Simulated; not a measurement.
# Ir(111) / 2 × (2 Rh(111), 2 Ir(111)) / Ir(111): do interface resistances add?, part 2 of 2

Do coherent reflections add up in Ir(111) / 2 × (2 Rh(111), 2 Ir(111)) / Ir(111)?

unnamed code; plane-wave DFT, PBE, PAW files; ballistic transport by layer matching (Landauer), zero bias; PAW set soft_1 (the session's first sound run).

So far. Step 4 (With 4 films, bilayers 4): The conductance of the junction is 1.5e15 S/m², 5.2 % under the 1.6e15 S/m² of the last finished run, no more than the error estimates, leads' steps apart, of 4.6 and 4.6 % together.

## 5. With 5 films, bilayers 5

The stack now holds 5 films; the k-mesh follows the cell, and the energies span -0.27 to 0.27 eV.

System of this step: Ir(111) / 5 × (2 Rh(111), 2 Ir(111)) / Ir(111). The cell holds 27 atoms: 17 Ir and 10 Rh. Cell: a = 2.715 Å, b = 2.715 Å, c = 59.228 Å, α = 90.0°, β = 90.0°, γ = 120.0°. It derives from Ir and Rh. Regions: lead, 9 atoms (9 Ir); films, 18 atoms (10 Rh and 8 Ir). The structure is stacked along c, and the current runs across the ab planes.

Contents of input.yaml:

```yaml
crystal:
  lattice:
    - [2.7148657757, 0.0, 0.0]
    - [-1.3574328878, 2.3511427296, 0.0]
    - [0.0, 0.0, 59.2275140921]
  atoms:
    - { symbol: Ir, position: [0.0, 0.0, 0.0187132506] }
    - { symbol: Ir, position: [0.3333333333, 0.6666666667, 0.0561397517] }
    - { symbol: Ir, position: [0.6666666667, 0.3333333333, 0.0935662528] }
    - { symbol: Ir, position: [0.0, 0.0, 0.130992754] }
    - { symbol: Rh, position: [0.3333333333, 0.6666666667, 0.1678934786] }
    - { symbol: Rh, position: [0.6666666667, 0.3333333333, 0.2042684266] }
    - { symbol: Ir, position: [0.0, 0.0, 0.2411691513] }
    - { symbol: Ir, position: [0.3333333333, 0.6666666667, 0.2785956524] }
[... 15 atom lines left out ...]
    - { symbol: Ir, position: [0.6666666667, 0.3333333333, 0.869007246] }
    - { symbol: Ir, position: [0.0, 0.0, 0.9064337472] }
    - { symbol: Ir, position: [0.3333333333, 0.6666666667, 0.9438602483] }
    - { symbol: Ir, position: [0.6666666667, 0.3333333333, 0.9812867494] }
kpoints:
  mp_grid: { grid: [16, 16, 1] }
hamiltonian:
  xc: pbe
  pseudopotentials: { kind: paw, paw: { folder: soft_1 } }
scf:
  occupations: { method: fermi_dirac, width: 0.1 }
output:
  transmission:
    leads: [[0, 1]]
    kmesh: [30, 30]
    e_range: [-0.27, 0.27]
    de: 0.036
  write_potential: true
  write_density: true
  volumetric_format: npy
```

Command:

```console
$ dft run input.yaml --threads 4 --pin off --max-ram 8192MiB --backend cpu --events-out ev --progress --plain --runs-dir out
```

Elapsed: 2.7 min, on 4 threads of Arm Neoverse V2, shared host; peak memory 3.3 GiB; 9.6 min of CPU time.

Numbers from this step:

| Property | Result |
| --- | --- |
| free energy | -266955.9298 eV |
| energy at zero smearing | -266955.4322 eV |
| Fermi energy | 24.54 eV |
| step of the lead's potential | 0.6 meV |
| conductance of the junction | 1.43e15 S/m² |
| junction conductance per cell | 1.179 G₀ |
| estimated errors of the junction's conductance | 0.5, 2.4, 4.6, 3, 0.2 % (energy step, band edges, k-mesh, leads' steps, distance from neutral) |
| area resistance that the stack adds (contact term taken off, spin by spin) | 0.1799 fΩ m² |

Per spin. The transmission, zone mean by energy, zero at the Fermi level:

```
energy (eV)  transmission, zone mean
     -0.270                     1.33
     -0.234                     1.32
     -0.198                     1.36
     -0.162                     1.31
     -0.126                     1.26
     -0.090                     1.25
     -0.054                     1.23
     -0.018                     1.18
      0.018                     1.16
      0.054                     1.14
      0.090                     1.17
      0.126                     1.19
      0.162                     1.19
      0.198                     1.24
      0.234                     1.22
      0.270                     1.24
```

The conductance of the junction is 1.4e15 S/m², 3.8 % under the 1.5e15 S/m² of the last finished run, within the error estimates, leads' steps apart, of 4.6 and 4.6 %.

## 6. Cost and result by level

Times are for 4 threads of Arm Neoverse V2, shared host. The runs compared:

| no. | bilayers | area resistance that the stack adds (contact term taken off, spin by spin) (fΩ m²) | conductance of the junction (S/m²) | time | memory (GiB) |
| --- | --- | --- | --- | --- | --- |
| 1 | 2 | 0.08422 | 1.66e15 | 2.5 min | 1.3 |
| 2 | 3 | 0.1183 | 1.57e15 | 89 s | 1.7 |
| 3 | 4 | 0.1531 | 1.49e15 | 2.3 min | 2.7 |
| 4 | 5 | 0.1799 | 1.43e15 | 2.7 min | 3.3 |

## 7. With 3 films

A repeat with a changed input, to see how far the result depends on it.

This step: plane-wave DFT, PBE, PAW files; ballistic transport by layer matching (Landauer), zero bias; changed: output.transmission.e_range = [-1, 1], output.transmission.de = 0.035; PAW set soft_1.

System of this step: Ir(111) / 3 × (2 Rh(111), 2 Ir(111)) / Ir(111). The cell holds 18 atoms: 12 Ir and 6 Rh. Cell: a = 2.715 Å, b = 2.715 Å, c = 39.527 Å, α = 90.0°, β = 90.0°, γ = 120.0°. It derives from Ir and Rh. Regions: lead, 8 atoms (8 Ir); films, 10 atoms (6 Rh and 4 Ir). The structure is stacked along c, and the current runs across the ab planes.

Contents of input.yaml:

```yaml
crystal:
  lattice:
    - [2.7148657757, 0.0, 0.0]
    - [-1.3574328878, 2.3511427296, 0.0]
    - [0.0, 0.0, 39.5265299776]
  atoms:
    - { symbol: Ir, position: [0.0, 0.0, 0.0280403899] }
    - { symbol: Ir, position: [0.3333333333, 0.6666666667, 0.0841211697] }
    - { symbol: Ir, position: [0.6666666667, 0.3333333333, 0.1402019495] }
    - { symbol: Ir, position: [0.0, 0.0, 0.1962827293] }
    - { symbol: Rh, position: [0.3333333333, 0.6666666667, 0.2515756727] }
    - { symbol: Rh, position: [0.6666666667, 0.3333333333, 0.3060807798] }
    - { symbol: Ir, position: [0.0, 0.0, 0.3613737232] }
    - { symbol: Ir, position: [0.3333333333, 0.6666666667, 0.417454503] }
    - { symbol: Rh, position: [0.6666666667, 0.3333333333, 0.4727474465] }
    - { symbol: Rh, position: [0.0, 0.0, 0.5272525535] }
    - { symbol: Ir, position: [0.3333333333, 0.6666666667, 0.582545497] }
    - { symbol: Ir, position: [0.6666666667, 0.3333333333, 0.6386262768] }
    - { symbol: Rh, position: [0.0, 0.0, 0.6939192202] }
    - { symbol: Rh, position: [0.3333333333, 0.6666666667, 0.7484243273] }
    - { symbol: Ir, position: [0.6666666667, 0.3333333333, 0.8037172707] }
    - { symbol: Ir, position: [0.0, 0.0, 0.8597980505] }
    - { symbol: Ir, position: [0.3333333333, 0.6666666667, 0.9158788303] }
    - { symbol: Ir, position: [0.6666666667, 0.3333333333, 0.9719596101] }
kpoints:
  mp_grid: { grid: [16, 16, 1] }
hamiltonian:
  xc: pbe
  pseudopotentials: { kind: paw, paw: { folder: soft_1 } }
scf:
  occupations: { method: fermi_dirac, width: 0.1 }
output:
  transmission: { leads: [[0, 1]], kmesh: [30, 30], e_range: [-1, 1], de: 0.035 }
  write_potential: true
  write_density: true
  volumetric_format: npy
```

The job ended after 2.7 min (4 threads; peak memory 1.7 GiB; 9.2 min of CPU time).

This step gave:

| Quantity | Value |
| --- | --- |
| free energy | -181659.8677 eV |
| energy at zero smearing | -181659.5401 eV |
| Fermi energy | 24.67 eV |
| step of the lead's potential | 3.2 meV |
| lead conductance per cell | 1.588 G₀ |
| conductance of the junction | 1.57e15 S/m² |
| junction conductance per cell | 1.293 G₀ |
| estimated errors of the junction's conductance | 0.2, 0.8, 4.6, 3.2, 0.2 % (energy step, band edges, k-mesh, leads' steps, distance from neutral) |
| area resistance that the stack adds (contact term taken off, spin by spin) | 0.1183 fΩ m² |

Per spin. The transmission, zone mean by energy, zero at the Fermi level:

```csv
energy (eV),"transmission, zone mean"
-1.000,1.28
-0.930,1.27
-0.860,1.28
-0.790,1.30
-0.720,1.29
-0.650,1.36
-0.580,1.38
-0.510,1.41
-0.440,1.35
-0.370,1.35
-0.300,1.31
-0.230,1.36
-0.195,1.38
-0.160,1.37
-0.090,1.34
-0.020,1.30
0.015,1.29
0.085,1.27
0.155,1.26
0.225,1.28
0.295,1.28
0.365,1.24
0.435,1.28
0.505,1.30
0.540,1.31
0.575,1.29
0.645,1.29
0.715,1.23
0.785,1.15
0.855,0.956
0.925,0.845
0.995,0.820
```

The conductance of the junction is unchanged within 0.05 %.

## 8. Outcome

```
area resistance, 2 films : 0.0842 fΩ m²
area resistance, 3 films : 0.118 fΩ m²
area resistance, 4 films : 0.153 fΩ m²
area resistance, 5 films : 0.180 fΩ m²
```

What this shows: The stack adds 0.084 fΩ m² with 2 films and 0.18 fΩ m² with 5. From 3 to 5 films it grows by 52 %, though no single step exceeds the two runs' error estimates together. Atoms sit on ideal sites and aren't relaxed. Spin-orbit coupling is left out, which matters for Ir. Rh(111) is stretched by 0.95 % in plane to fit Ir(111), at its own atomic volume.

[Logs are printed without paths, hosts, clocks, repeated set-up lines and the standing remarks that a program may print on its own settings, such as how far it seeks lower states.]

[Hosts, paths, dates, database ids (printed as entryN), source tags and the programs' standing remarks are cut or masked in the printed files.]
